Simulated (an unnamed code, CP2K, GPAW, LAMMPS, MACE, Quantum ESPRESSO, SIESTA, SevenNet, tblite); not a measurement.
# Glassy 83P2O5-8BaO-8K2O (mol %) (75 atoms) in CP2K, part 2 of 2

Wanted: CP2K inputs and outputs for glassy 83P2O5-8BaO-8K2O (mol %) (75 atoms), checked against a plane-wave reference.

Program: CP2K 2026.2; the method stands at each step. Banners, paths, timers and routine set-up lines are dropped from the logs unmarked, and long logs keep their key lines alone; longer cuts are marked.

So far. Step 2 (PBE, DZVP-UZH, 600/50 Ry, diagonalisation): Forces lie 6.7 % from the reference's. Step 3 (PBE, SZV-MOLOPT-SR, 600/50 Ry, diagonalisation): Against the first run (6.7 %), the force difference from the reference is 206 %, with 303 basis functions against 978; this set comes with other potentials too, so the change isn't the basis's alone.

## 4. PBE, DZVP-MOLOPT-SR, 600/50 Ry, diagonalisation

Method: Kohn-Sham DFT, PBE, GTH-PBE pseudopotentials, Gaussian and plane waves, DZVP-MOLOPT-SR-GTH, diagonalisation.

Input file input.inp:

```
&GLOBAL
  PROJECT cell
  RUN_TYPE ENERGY_FORCE
  PRINT_LEVEL LOW
&END GLOBAL
&FORCE_EVAL
  METHOD QS
  STRESS_TENSOR ANALYTICAL
  &DFT
    BASIS_SET_FILE_NAME BASIS_MOLOPT
    POTENTIAL_FILE_NAME GTH_POTENTIALS
    &MGRID
      CUTOFF 600
      REL_CUTOFF 50
      NGRIDS 5
    &END MGRID
    &QS
      EPS_DEFAULT 1.0E-12
    &END QS
    &SCF
      SCF_GUESS ATOMIC
      EPS_SCF 1.0E-06
      MAX_SCF 200
      ADDED_MOS 14
      &DIAGONALIZATION
        ALGORITHM STANDARD
      &END DIAGONALIZATION
      &SMEAR ON
        METHOD FERMI_DIRAC
        ELECTRONIC_TEMPERATURE [K] 580
      &END SMEAR
      &MIXING
        METHOD BROYDEN_MIXING
        ALPHA 0.3
        NBROYDEN 8
      &END MIXING
      &PRINT
        &RESTART OFF
        &END RESTART
      &END PRINT
    &END SCF
    &XC
      &XC_FUNCTIONAL PBE
      &END XC_FUNCTIONAL
    &END XC
    &PRINT
      &MULLIKEN ON
      &END MULLIKEN
      &HIRSHFELD ON
        SHAPE_FUNCTION DENSITY
      &END HIRSHFELD
      &MO ON
        EIGENVALUES T
        OCCUPATION_NUMBERS T
        MO_INDEX_RANGE 209 232
        &EACH
          QS_SCF 0
        &END EACH
        ADD_LAST NUMERIC
      &END MO
    &END PRINT
  &END DFT
  &SUBSYS
    &CELL
      A 10.13964 0.00000 0.00000
      B 0.00000 10.13964 0.00000
      C 0.00000 0.00000 10.13964
    &END CELL
    &TOPOLOGY
      COORD_FILE_NAME structure.xyz
      COORD_FILE_FORMAT XYZ
    &END TOPOLOGY
    &KIND P
      BASIS_SET DZVP-MOLOPT-SR-GTH-q5
      POTENTIAL GTH-PBE-q5
    &END KIND
    &KIND Ba
      BASIS_SET DZVP-MOLOPT-SR-GTH-q10
      POTENTIAL GTH-PBE-q10
    &END KIND
    &KIND K
      BASIS_SET DZVP-MOLOPT-SR-GTH-q9
      POTENTIAL GTH-PBE-q9
    &END KIND
    &KIND O
      BASIS_SET DZVP-MOLOPT-SR-GTH-q6
      POTENTIAL GTH-PBE-q6
    &END KIND
  &END SUBSYS
  &PRINT
    &FORCES ON
    &END FORCES
    &STRESS_TENSOR ON
    &END STRESS_TENSOR
  &END PRINT
&END FORCE_EVAL
```

Input file structure.xyz:

```xyz
75

[... 75 atom lines left out: the same atoms as in the first run ...]
```

Run with:

```sh
> OMP_NUM_THREADS=2 cp2k.psmp -i input.inp > output.txt
```

Numbers of over 12 decimals in the logs are rounded to 6 here.

Log:

```text
CP2K| version string:                                       CP2K version 2026.2
 CP2K| Input file name                                                 input.inp
 GLOBAL| Basis set file name                                        BASIS_MOLOPT
 GLOBAL| Potential file name                                      GTH_POTENTIALS
 GLOBAL| Run type                                                   ENERGY_FORCE
 GLOBAL| Total number of message passing processes                             1
 GLOBAL| Number of threads for this process                                    2
 TOTAL NUMBERS AND MAXIMUM NUMBERS
  Total number of            - Atomic kinds:                                   4
                             - Atoms:                                         75
[... lines left out ...]
                        Smear method:                                FERMI_DIRAC
[... lines left out ...]
 Number of electrons:                                                        440
[... lines left out ...]
  Step     Update method    Convergence         Total energy    Change
[... lines left out ...]
  *** SCF run converged in    23 steps ***
[... lines left out ...]
  Fermi energy:                                                 0.162029
  Total energy:                                             -1048.495029
  Total energy (extrapolated to T->0):                      -1048.493539
[... lines left out ...]
 MO| E(Fermi):            0.162029 a.u.          4.409021 eV
[... lines left out ...]
 !-----------------------------------------------------------------------------!
 !-----------------------------------------------------------------------------!
                           Hirshfeld Charges
  #Atom  Element  Kind  Ref Charge     Population                    Net charge
      1       P      1       5.000          4.494                         0.506
      2       P      1       5.000          4.536                         0.464
      3       P      1       5.000          4.418                         0.582
[...]
74       O      4       6.000          6.319                        -0.319
     75       O      4       6.000          6.371                        -0.371
  Total Charge                                                           -0.000
 !-----------------------------------------------------------------------------!
 ENERGY| Total FORCE_EVAL ( QS ) energy [hartree]          -1048.495028
 FORCES| Atomic forces [hartree/bohr]
 FORCES|   Atom     x               y               z               |f|
 FORCES|      1  3.26593563E-02 -1.11478205E-02 -5.96450132E-04   3.45146811E-02
 FORCES|      2 -1.12250416E-01  4.14435249E-03  4.76690520E-02   1.22023236E-01
 FORCES|      3  2.44918369E-02 -3.07504668E-02  9.28434438E-02   1.00823342E-01
[...]
FORCES|     74 -3.92807134E-03 -1.09120984E-02  2.54584279E-03   1.18737085E-02
 FORCES|     75 -1.53467953E-02  1.50982601E-02  1.78700761E-03   2.16026615E-02
 FORCES| Sum    -1.33939003E-03 -4.99079487E-03 -4.21109343E-04
 FORCES| Total atomic force                                       5.18452815E-03
 STRESS| Analytical stress tensor [bar]
 STRESS|                        x                   y                   z
 STRESS|      x        1.28933186627E+04  -9.06536635222E+03  -6.87571235543E+03
 STRESS|      y       -9.06536635222E+03   3.41491034557E+04   1.55485731363E+03
 STRESS|      z       -6.87571235543E+03   1.55485731363E+03   7.17636256602E+04
 STRESS| 1/3 Trace                                             3.96020159262E+04
```

Numbers from this run, and their distance from the reference:

```yaml
r_m_s_force_component: 1.631 eV/Å
r_m_s_difference_of_force_components: 152 meV/Å
longest_difference_of_force_vectors: 633.3 meV/Å
force_difference_over_r_m_s_force: 9.846 %
slope_of_forces_against_the_reference_s: 1.054
correlation_of_force_components: 0.997
pressure: 3.96 GPa
pressure_difference: 1.569 GPa
```

Against the first run (6.7 %), the force difference from the reference is 9.8 %, with 978 basis functions against 978; this set comes with other potentials too, so the change isn't the basis's alone.

## 5. All runs compared

Differences are against the plane-wave reference, forces as r.m.s. over components; share is that over the reference's r.m.s. force, slope the least-squares factor from reference forces to these. Total energies of different programs have different zeros and aren't compared.

| run | Δ force, r.m.s. (meV/Å) | share (%) | slope | Δ pressure (GPa) |
| --- | --- | --- | --- | --- |
| reference | - | - | - | - |
| CP2K PBE, DZVP-UZH, 600/50 Ry, diagonalisation | 103 | 6.65 | 1.029 | 1.14 |
| CP2K PBE, SZV-MOLOPT-SR, 600/50 Ry, diagonalisation (coarse) | 3183 | 206 | 0.866 | 46.5 |
| CP2K PBE, DZVP-MOLOPT-SR, 600/50 Ry, diagonalisation | 152 | 9.85 | 1.054 | 1.57 |

Rows marked coarse were listed beforehand as settings not expected to be converged; some can still land near the reference.

Mean charges by element (e), by run and scheme:

| run | scheme | P | Ba | K | O |
| --- | --- | --- | --- | --- | --- |
| CP2K PBE, DZVP-UZH, 600/50 Ry, diagonalisation | Mulliken | +1.11 | +1.46 | +0.80 | -0.49 |
| CP2K PBE, DZVP-UZH, 600/50 Ry, diagonalisation | Hirshfeld | +0.55 | +0.53 | +0.36 | -0.23 |
| CP2K PBE, DZVP-MOLOPT-SR, 600/50 Ry, diagonalisation | Mulliken | +0.73 | +1.36 | +0.69 | -0.33 |
| CP2K PBE, DZVP-MOLOPT-SR, 600/50 Ry, diagonalisation | Hirshfeld | +0.55 | +0.56 | +0.37 | -0.24 |

Further runs of this program without a result: CP2K GFN1-xTB, diagonalisation (not converged).

## 6. Summary of results

* nearest in forces: CP2K PBE, DZVP-UZH, 600/50 Ry, diagonalisation, 6.7 %

What this shows: The PBE runs in local orbitals, coarse settings apart, differ by 6.7 % (CP2K PBE, DZVP-UZH, 600/50 Ry, diagonalisation) to 9.8 % (CP2K PBE, DZVP-MOLOPT-SR, 600/50 Ry, diagonalisation); basis, grid and potentials can all enter. Runs with settings chosen to be coarse differ by 206 % (CP2K PBE, SZV-MOLOPT-SR, 600/50 Ry, diagonalisation), their programs' other errors included. In pressure, CP2K PBE, SZV-MOLOPT-SR, 600/50 Ry, diagonalisation misses by +46.5 GPa, at the same functional. Charges hang on scheme and program or settings: among these rows the mean for Ba runs from +0.53 to +1.46 e. The quench rate of 20 K/ps is many orders above laboratory rates, so the cell is likely richer in defects and strain than a real sample. The network of bonds at the start is that of the classical potential that made the cell, and needn't be the one that DFT or experiment would give. The reference's stress is far from hydrostatic: its diagonal is -0.1, 1.7, 5.5 GPa, compression counted positive. The electronic-structure runs sample only Γ, in a cell whose shortest periodic width is 10 Å. Spin–orbit coupling is left out, which matters for the levels of the heavy elements.

[Also dropped from logs without a mark: logging warnings of Python, and SIESTA's first energy breakdown and zero terms.]

[Logs are printed without paths, hosts, clocks, repeated set-up lines and the standing remarks that a program may print on its own settings, such as how far it seeks lower states.]

[Hosts, paths, dates, database ids (printed as entryN), source tags and the programs' standing remarks are cut or masked in the printed files.]

[This study's Quantum ESPRESSO runs used version 7.5.]
